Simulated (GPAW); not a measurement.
**STM contrast on 1T-PbI2 monolayer**

Aim: Tersoff-Hamann images of 1T-PbI2 monolayer at several biases.

Calculated with GPAW 26.7.0; GPAW, PAW setups; layer in a repeated cell with vacuum, relaxation of atoms and in-plane cell, in the first sound run; inputs show where later runs differ.

## (1) Set-up

The cell holds 3 atoms: 2 I and 1 Pb. Cell: a = 4.660 Å, b = 4.660 Å, c = 15.789 Å, α = 90.0°, β = 90.0°, γ = 120.0°. Vacuum lies along c.

## (2) Relaxation

Forces are removed first; all later runs use this geometry.

Contents of run.py:

```python
import json
import numpy as np
from ase import Atoms
from ase.filters import FrechetCellFilter
from ase.optimize import BFGS
from gpaw import GPAW, PW

slab = Atoms(
    ['I', 'Pb', 'I'],
    positions=[
        [2.33000, 1.34523, 7.00000],
        [0.00000, 0.00000, 7.89443],
        [-0.00000, 2.69045, 8.78885]],
    cell=[[4.66, 0.0, 0.0], [-2.33, 4.03568, 0.0], [0.0, 0.0, 15.7889]],
    pbc=[True, True, True])

slab.calc = GPAW(mode=PW(600), xc='PBE', kpts={'size': (9, 9, 1), 'gamma': True},
                 occupations={'name': 'fermi-dirac', 'width': 0.05}, nbands='200%',
                 convergence={'density': 1e-05}, maxiter=200,
                 symmetry={'tolerance': 1e-3}, txt='slab.txt')
result = {}
# The in-plane cell is free; stress needs a cell that repeats along all three vectors
path = []
opt = BFGS(FrechetCellFilter(slab, mask=[1, 1, 0, 0, 0, 1]), maxstep=0.2)
opt.attach(lambda: path.append((slab.get_potential_energy(), slab.positions.tolist(), slab.get_forces().tolist())))
result['relaxed'] = bool(opt.run(fmax=0.02, steps=45))
result['path'] = path
result['cell'] = slab.cell.tolist()
print('in-plane lattice', slab.cell.cellpar().round(4)[[0, 1, 5]])
energy = slab.get_potential_energy()
fermi = slab.calc.get_fermi_level()
v = slab.calc.get_electrostatic_potential().mean((0, 1)) - fermi
n = slab.calc.get_pseudo_density().mean((0, 1))
L = slab.cell[2, 2]
z = np.arange(len(v)) * L / len(v)
low, high = slab.positions[:, 2].min(), slab.positions[:, 2].max()
below, above = np.interp([low - 4.8, high + 4.8], z, v)
slopes = [np.interp(x, z, np.gradient(v, z)) for x in (low - 4.8, high + 4.8)]
eps = np.array([[slab.calc.get_eigenvalues(k, s) for k in range(len(slab.calc.get_ibz_k_points()))]
                for s in range(slab.calc.get_number_of_spins())]) - fermi
top, bottom = eps[eps < 0].max(), eps[eps > 0].min()
dipole = slab.get_dipole_moment()[2]
print(f'energy {energy:.4f} eV, Fermi level {fermi:.4f} eV, dipole {dipole:.5f} e A')
print(f'potential 4.8 A off the faces, from the Fermi level: lower {below:.4f} eV, upper {above:.4f} eV')
print(f'slope of the potential there: lower {slopes[0]:.5f}, upper {slopes[1]:.5f} eV/A')
print(f'nearest levels on the mesh: {top:.4f} and {bottom:.4f} eV')
print('magnetic moment', round(slab.get_magnetic_moment(), 3))
result.update(energy=energy, fermi=fermi, dipole=dipole, below=below, above=above, slopes=slopes, edges=[top, bottom],
              z=z.tolist(), v=v.tolist(), n=n.tolist(), positions=slab.positions.tolist(),
              forces=slab.get_forces(apply_constraint=False).tolist(), moments=slab.get_magnetic_moments().tolist())
json.dump(result, open('result.json', 'w'))
```

Started as:

```sh
$ OMP_NUM_THREADS=1 OPENBLAS_NUM_THREADS=1 python run.py
```

Output:

```text
Step          Energy          fmax
BFGS:    0       -4.924778        6.866209
BFGS:    1       -6.467068        4.498519
BFGS:    2       -8.024118        1.258481
BFGS:    3       -8.272228        0.681560
BFGS:    4       -8.320843        0.452228
BFGS:    5       -8.332690        0.375275
BFGS:    6       -8.353484        0.494101
BFGS:    7       -8.400644        0.702732
BFGS:    8       -8.485716        0.890832
BFGS:    9       -8.585071        0.890349
BFGS:   10       -8.706553        0.629023
BFGS:   11       -8.801668        0.044372
BFGS:   12       -8.802270        0.007563
in-plane lattice [  4.6664   4.6664 120.    ]
energy -8.8023 eV, Fermi level -1.6292 eV, dipole -0.00052 e A
potential 4.8 A off the faces, from the Fermi level: lower 5.3503 eV, upper 5.3513 eV
slope of the potential there: lower -0.00050, upper -0.00030 eV/A
nearest levels on the mesh: -1.1047 and 1.3937 eV
magnetic moment 0.0
```

Wall time 17 min (1 thread of Arm Neoverse V1, shared host); peak memory 0.53 GiB.

This step gave:

| Property | Result |
| --- | --- |
| dipole along the normal | -5.17e-4 e·Å |
| levels nearest the Fermi level on the mesh | -1.105, 1.394 eV from the Fermi level |

Table of electrostatic potential energy of an electron (without an applied field's), less the Fermi level, planar mean by z:

```
z (Å)  electrostatic potential energy of an electron (without an applied field's), less the Fermi level, planar mean (eV)
    0                                                                                                                5.35
    1                                                                                                                5.35
    2                                                                                                                5.35
    3                                                                                                                5.34
    4                                                                                                                5.24
    5                                                                                                                3.36
    6                                                                                                               -10.2
    7                                                                                                               -1.03
    8                                                                                                               -10.2
    9                                                                                                               -1.50
   10                                                                                                               -7.82
   11                                                                                                                4.27
   12                                                                                                                5.30
   13                                                                                                                5.35
   14                                                                                                                5.35
   15                                                                                                                5.35
```

Table of pseudo valence density, planar mean by z:

```csv
z (Å),"pseudo valence density, planar mean (e/Å³)"
0.00,0
0.53,0
1.05,0
1.58,4.0e-6
2.11,1.8e-5
2.63,8.7e-5
3.16,4.2e-4
3.68,0.00198
4.39,0.0159
4.91,0.0691
5.44,0.196
5.96,0.107
6.49,0.232
7.02,0.214
7.54,0.436
8.07,0.602
8.60,0.241
9.12,0.233
9.65,0.120
10.18,0.203
10.70,0.107
11.23,0.0264
11.93,0.00334
12.46,7.0e-4
12.98,1.5e-4
13.51,3.1e-5
14.03,6.2e-6
14.56,1.5e-6
15.09,0
15.61,0
```

The relaxation lowered the energy of the cell by 3.88 eV (energies extrapolated to zero smearing; the optimiser's log prints free energies). The largest force left on a free atom is 0.0073 eV/Å.

## (3) The slab's potential

The work function is the vacuum plateau of the electrostatic potential less the Fermi level; a dipole layer lets the two faces have plateaus of their own.

This step: GPAW, PAW setups; slab in vacuum (GPAW 26.7.0).

The cell differs from the one that the last finished run ended in (c 15.789 → 17.719 Å).

Contents of run.py:

```python
import json
import numpy as np
from ase import Atoms
from ase.dft.stm import STM
from gpaw import GPAW, PW

slab = Atoms(
    ['I', 'Pb', 'I'],
    positions=[
        [2.33320, 1.34708, 7.00000],
        [0.00000, -0.00000, 8.85939],
        [-0.00000, 2.69414, 10.71878]],
    cell=[[4.66639, -0.0, 0.0], [-2.3332, 4.04122, 0.0], [0.0, 0.0, 17.7188]],
    pbc=[True, True, False])

slab.calc = GPAW(mode=PW(400), xc='PBE', kpts={'size': (9, 9, 1), 'gamma': True},
                 occupations={'name': 'fermi-dirac', 'width': 0.05}, nbands='200%',
                 convergence={'density': 1e-05}, maxiter=200,
                 poissonsolver={'dipolelayer': 'xy'},
                 symmetry={'tolerance': 1e-3}, txt='slab.txt')
result = {}
energy = slab.get_potential_energy()
fermi = slab.calc.get_fermi_level()
v = slab.calc.get_electrostatic_potential().mean((0, 1)) - fermi
n = slab.calc.get_pseudo_density().mean((0, 1))
L = slab.cell[2, 2]
z = np.arange(len(v)) * L / len(v)
low, high = slab.positions[:, 2].min(), slab.positions[:, 2].max()
below, above = np.interp([low - 4.8, high + 4.8], z, v)
slopes = [np.interp(x, z, np.gradient(v, z)) for x in (low - 4.8, high + 4.8)]
eps = np.array([[slab.calc.get_eigenvalues(k, s) for k in range(len(slab.calc.get_ibz_k_points()))]
                for s in range(slab.calc.get_number_of_spins())]) - fermi
top, bottom = eps[eps < 0].max(), eps[eps > 0].min()
dipole = slab.get_dipole_moment()[2]
print(f'energy {energy:.4f} eV, Fermi level {fermi:.4f} eV, dipole {dipole:.5f} e A')
print(f'potential 4.8 A off the faces, from the Fermi level: lower {below:.4f} eV, upper {above:.4f} eV')
print(f'slope of the potential there: lower {slopes[0]:.5f}, upper {slopes[1]:.5f} eV/A')
print(f'nearest levels on the mesh: {top:.4f} and {bottom:.4f} eV')
print('magnetic moment', round(slab.get_magnetic_moment(), 3))
result.update(energy=energy, fermi=fermi, dipole=dipole, below=below, above=above, slopes=slopes, edges=[top, bottom],
              z=z.tolist(), v=v.tolist(), n=n.tolist(), positions=slab.positions.tolist(),
              forces=slab.get_forces(apply_constraint=False).tolist(), moments=slab.get_magnetic_moments().tolist())

# Images need the states of the whole zone, up to time reversal
slab.calc = slab.calc.fixed_density(symmetry={'point_group': False}, txt='states.txt', nbands='290%',
                                    convergence={'bands': 'CBM+1.8'})
stm = STM(slab)
result['stm'] = []
for bias in [-2.0, -1.0, 1.5]:
    height = high + 4.0
    current = stm.get_averaged_current(bias, height)
    x, y, h = stm.scan(bias, current)
    i, f = divmod(height / L * stm.ldos.shape[2], 1)
    I = abs((1 - f) * stm.ldos[:, :, int(i)] + f * stm.ldos[:, :, int(i) + 1])
    print(f'bias {bias} V: mean current at 4.0 A {current:.4e}, corrugation {np.ptp(h):.4f} A')
    result['stm'].append(dict(bias=bias, current=current, h=(h - high).tolist(), I=I.tolist()))
json.dump(result, open('result.json', 'w'))
```

Output:

```text
energy -8.7211 eV, Fermi level -1.6041 eV, dipole -0.00019 e A
potential 4.8 A off the faces, from the Fermi level: lower 4.9192 eV, upper 4.9219 eV
slope of the potential there: lower -0.00011, upper 0.00011 eV/A
nearest levels on the mesh: -1.5360 and 0.9638 eV
magnetic moment 0.0
bias -2.0 V: mean current at 4.0 A 1.2564e-06, corrugation 0.5088 A
bias -1.0 V: mean current at 4.0 A 0.0000e+00, corrugation 0.0000 A
bias 1.5 V: mean current at 4.0 A 8.0272e-07, corrugation 0.0605 A
```

Run time: 3.1 min. Hardware: 1 thread; peak memory 0.5 GiB.

This step gave:

```yaml
dipole_along_the_normal: -1.86e-4 e·Å
levels_nearest_the_fermi_level_on_the_mesh: -1.536, 0.9638 eV from the Fermi level
upper_work_function: 4.922 eV
lower_work_function: 4.919 eV
corrugation_minus_2: 0.5088 Å
corrugation_1p5: 0.06050 Å
upper_ionisation_energy: 6.458 eV
```

The electrostatic potential energy of an electron (without an applied field's), less the Fermi level, planar mean by z:

z (Å), electrostatic potential energy of an electron (without an applied field's), less the Fermi level, planar mean (eV) and a bar from the least value:
```
        0        4.9 ##############################
        1        4.9 ##############################
        2        4.9 ##############################
        3        4.9 ##############################
        4        4.9 ##############################
        5        4.8 ##############################
        6        2.7 ##########################
        7      -10.7 
        8       -1.5 ##################
        9      -10.3 #
       10       -2.2 ################
       11       -7.6 ######
       12        3.9 ############################
       13        4.9 ##############################
       14        4.9 ##############################
       15        4.9 ##############################
       16        4.9 ##############################
       17        4.9 ##############################
```

Table of pseudo valence density, planar mean by z:

| z (Å) | pseudo valence density, planar mean (e/Å³) |
| --- | --- |
| 0.00 | 0 |
| 0.63 | 0 |
| 1.27 | 0 |
| 1.90 | 0 |
| 2.32 | 2.0e-6 |
| 2.95 | 1.2e-5 |
| 3.59 | 8.5e-5 |
| 4.22 | 5.5e-4 |
| 4.85 | 0.00363 |
| 5.48 | 0.0234 |
| 6.12 | 0.123 |
| 6.54 | 0.206 |
| 7.17 | 0.142 |
| 7.80 | 0.216 |
| 8.44 | 0.375 |
| 9.07 | 0.570 |
| 9.70 | 0.217 |
| 10.34 | 0.218 |
| 10.97 | 0.160 |
| 11.39 | 0.180 |
| 12.02 | 0.0425 |
| 12.66 | 0.00678 |
| 13.29 | 0.00104 |
| 13.92 | 1.6e-4 |
| 14.55 | 2.4e-5 |
| 15.19 | 3.6e-6 |
| 15.61 | 1.2e-6 |
| 16.24 | 0 |
| 16.88 | 0 |
| 17.51 | 0 |

Tip height over the top atom over a1 and a2. Sample bias -2 V, constant current at the mean current 4.0 Å over the top atom.

Ten even steps from '0' (3.73 Å) to '9' (4.24 Å):
```
001134456667766654431100
011345567778777655431100
113456678888887665431100
134567788999887765431111
245678899999988765421111
345678999999987654321112
456789999999987654321123
567889999999887654211124
567899999999876543211234
567899999998765432111234
678899999988765421111245
677889998877654321112345
667888888766543210012345
567778777655432100012345
566677666544321000012344
555666555432210000012234
445555444321100000011234
344444332211100000111223
233332221111111111111122
111111111111222221111111
111111111222333322211111
000011122334444433221110
000011234445555444321100
000112345556665554321100
```
Columns: a1 from 0 to 0.958; rows upwards: a2 from 0 to 0.958.

Local density of states summed over the bias window over a1 and a2. Sample bias -2 V, constant height 4.0 Å over the top atom.

Values in units of 1e-6 arbitrary, 12 rows by 16 columns, each cell a mean:
```
0.7 0.7 0.9 1.1 1.3 1.5 1.7 1.8 1.7 1.6 1.5 1.3 1.0 0.8 0.7 0.7
0.8 1.0 1.2 1.5 1.8 2.0 2.1 2.2 2.1 1.9 1.6 1.3 1.0 0.8 0.7 0.7
1.0 1.2 1.6 1.9 2.2 2.4 2.5 2.4 2.2 1.9 1.6 1.3 1.0 0.8 0.8 0.8
1.2 1.5 1.9 2.2 2.5 2.6 2.6 2.5 2.1 1.8 1.4 1.1 0.9 0.8 0.8 1.0
1.4 1.7 2.1 2.4 2.6 2.6 2.5 2.2 1.9 1.6 1.2 1.0 0.8 0.8 0.9 1.1
1.5 1.8 2.1 2.3 2.3 2.3 2.1 1.8 1.5 1.2 1.0 0.8 0.8 0.8 1.0 1.2
1.5 1.7 1.9 2.0 1.9 1.8 1.6 1.4 1.1 0.9 0.8 0.7 0.7 0.8 1.0 1.2
1.3 1.4 1.5 1.6 1.5 1.4 1.2 1.0 0.9 0.7 0.7 0.7 0.7 0.8 1.0 1.1
1.1 1.1 1.2 1.1 1.1 1.0 0.9 0.8 0.7 0.7 0.7 0.7 0.7 0.8 0.9 1.0
0.9 0.9 0.9 0.9 0.8 0.8 0.8 0.8 0.8 0.8 0.8 0.8 0.8 0.8 0.8 0.8
0.7 0.7 0.7 0.7 0.8 0.9 0.9 1.0 1.0 1.0 1.0 0.9 0.9 0.8 0.8 0.7
0.6 0.7 0.7 0.8 1.0 1.1 1.2 1.3 1.4 1.3 1.2 1.1 1.0 0.8 0.7 0.7
```
Columns: a1 from 0 to 0.958; rows upwards: a2 from 0 to 0.958.

Tip height over the top atom over a1 and a2. Sample bias 1.5 V, constant current at the mean current 4.0 Å over the top atom.

Ten even steps from '0' (3.972 Å) to '9' (4.033 Å):
```
689987765322223567789986
999876654210124566789998
998765443100134456789999
887644432101234446788999
876543331111333456788888
876443310001334467887678
765433100001334567775577
654321000001234566654566
432111000011123445544554
321001000100123334444433
320011111100232223333222
221123332112221112221112
322333333223210011110012
334443444332100110110012
455444455432101000010123
666545666432111000111234
776666776543210000123456
877777876543211011234567
888888875443211112344578
899988754443100013444578
999998655542100124555689
989998776532111235677899
668998876432222346788998
569988876433233467888996
```
Columns: a1 from 0 to 0.958; rows upwards: a2 from 0 to 0.958.

Local density of states summed over the bias window over a1 and a2. Sample bias 1.5 V, constant height 4.0 Å over the top atom.

Ten even steps from '0' (7.59 × 1e-7 arbitrary) to '9' (8.59 × 1e-7 arbitrary):
```
789977765322223567779987
999876653210123566789998
998655442100124455689999
877543332101233345778999
776533321111233356778888
776433211111233467777677
765432100001234567765567
553221100011223556654566
432111100111123445444454
321001101100123334434433
220011111100222122332212
221122222112220012221002
222233332222200011110002
333433343332100010100002
455433455431000000000013
566545665432111000111234
776556776542210000122456
777677776443211011234467
778877765433210012334567
899988754442100012444578
999998655442000024455689
989998766531000135667899
778998776432222346778998
579987775432223457778997
```
Columns: a1 from 0 to 0.958; rows upwards: a2 from 0 to 0.958.

The layer is gapped, so the Fermi level lies somewhere inside the gap, set by smearing and numerics, and these work functions are no property of the material; the band edges below the vacuum level are. The potential is flat to 1.1e-4 eV/Å where it is read, so the vacuum is wide enough. At -1 V the search found no usable constant-current contour near the set height, since the window lies inside the gap and carries no current, so the printed corrugation is no image; it is left out.

## (4) A changed run

One more run, with changed settings.

run.py: that of step 3 with these lines changed.

```diff
@@ -3,3 +3,2 @@
 from ase import Atoms
-from ase.dft.stm import STM
 from gpaw import GPAW, PW
@@ -15,5 +14,5 @@
 
-slab.calc = GPAW(mode=PW(400), xc='PBE', kpts={'size': (9, 9, 1), 'gamma': True},
+slab.calc = GPAW(mode=PW(400), xc='pbe96', kpts={'size': (9, 9, 1), 'gamma': True},
                  occupations={'name': 'fermi-dirac', 'width': 0.05}, nbands='200%',
-                 convergence={'density': 1e-05}, maxiter=200,
+                 convergence={'density': 1e-05}, maxiter=75,
                  poissonsolver={'dipolelayer': 'xy'},
@@ -42,16 +41,2 @@
               forces=slab.get_forces(apply_constraint=False).tolist(), moments=slab.get_magnetic_moments().tolist())
-
-# Images need the states of the whole zone, up to time reversal
-slab.calc = slab.calc.fixed_density(symmetry={'point_group': False}, txt='states.txt', nbands='290%',
-                                    convergence={'bands': 'CBM+1.8'})
-stm = STM(slab)
-result['stm'] = []
-for bias in [-2.0, -1.0, 1.5]:
-    height = high + 4.0
-    current = stm.get_averaged_current(bias, height)
-    x, y, h = stm.scan(bias, current)
-    i, f = divmod(height / L * stm.ldos.shape[2], 1)
-    I = abs((1 - f) * stm.ldos[:, :, int(i)] + f * stm.ldos[:, :, int(i) + 1])
-    print(f'bias {bias} V: mean current at 4.0 A {current:.4e}, corrugation {np.ptp(h):.4f} A')
-    result['stm'].append(dict(bias=bias, current=current, h=(h - high).tolist(), I=I.tolist()))
 json.dump(result, open('result.json', 'w'))
```

Output:

```text
NameError: Unknown functional: pbe96.
```

It took 0.95 s on 1 thread; peak memory 0.1 GiB.

The program refused the input before any cycle.

The program's message: “NameError: Unknown functional: pbe96.”

The change that led to it: xc = "pbe96".

## (5) Outcome

```json
{
 "work function, both faces (Fermi level placed in the gap by the smearing)": "4.92 eV",
 "ionisation energy from the upper face (highest filled level on the mesh)": "6.46 eV",
 "electron affinity from the upper face (lowest empty Kohn-Sham level on the mesh)": "3.96 eV",
 "dipole along the normal": "-1.9e-4 e Å",
 "corrugation at -2 V": "0.509 Å",
 "corrugation at 1.5 V": "0.0605 Å"
}
```

In words: The corrugation at constant current is largest at -2 V, where the tip height varies by 0.51 Å over the cell. Negative sample bias images filled states, positive bias empty ones. The levels nearest the Fermi level on the mesh lie 2.50 eV apart, so the slab is gapped there: the smearing puts the Fermi level inside the gap, and from either face the ionisation energy is the work function plus 1.5 eV. Both are Kohn-Sham levels on the mesh, and semilocal gaps are too small, so the affinity tends to come out too large and the ionisation energy too small. The images are of Tersoff-Hamann type: an s-wave tip, no tip-sample forces, heights closer than in a microscope. With elements this heavy, spin-orbit coupling can move band edges by tenths of an eV. Biases count from a Fermi level whose place in the gap is arbitrary, so only their reach past the band edges has a meaning. The layer's cell and atoms come from the relaxation; spin-orbit coupling and temperature are left out.

[Logs are printed without paths, hosts, clocks, repeated set-up lines and the standing remarks that a program may print on its own settings, such as how far it seeks lower states.]

[Hosts, paths, dates, database ids (printed as entryN), source tags and the programs' standing remarks are cut or masked in the printed files.]
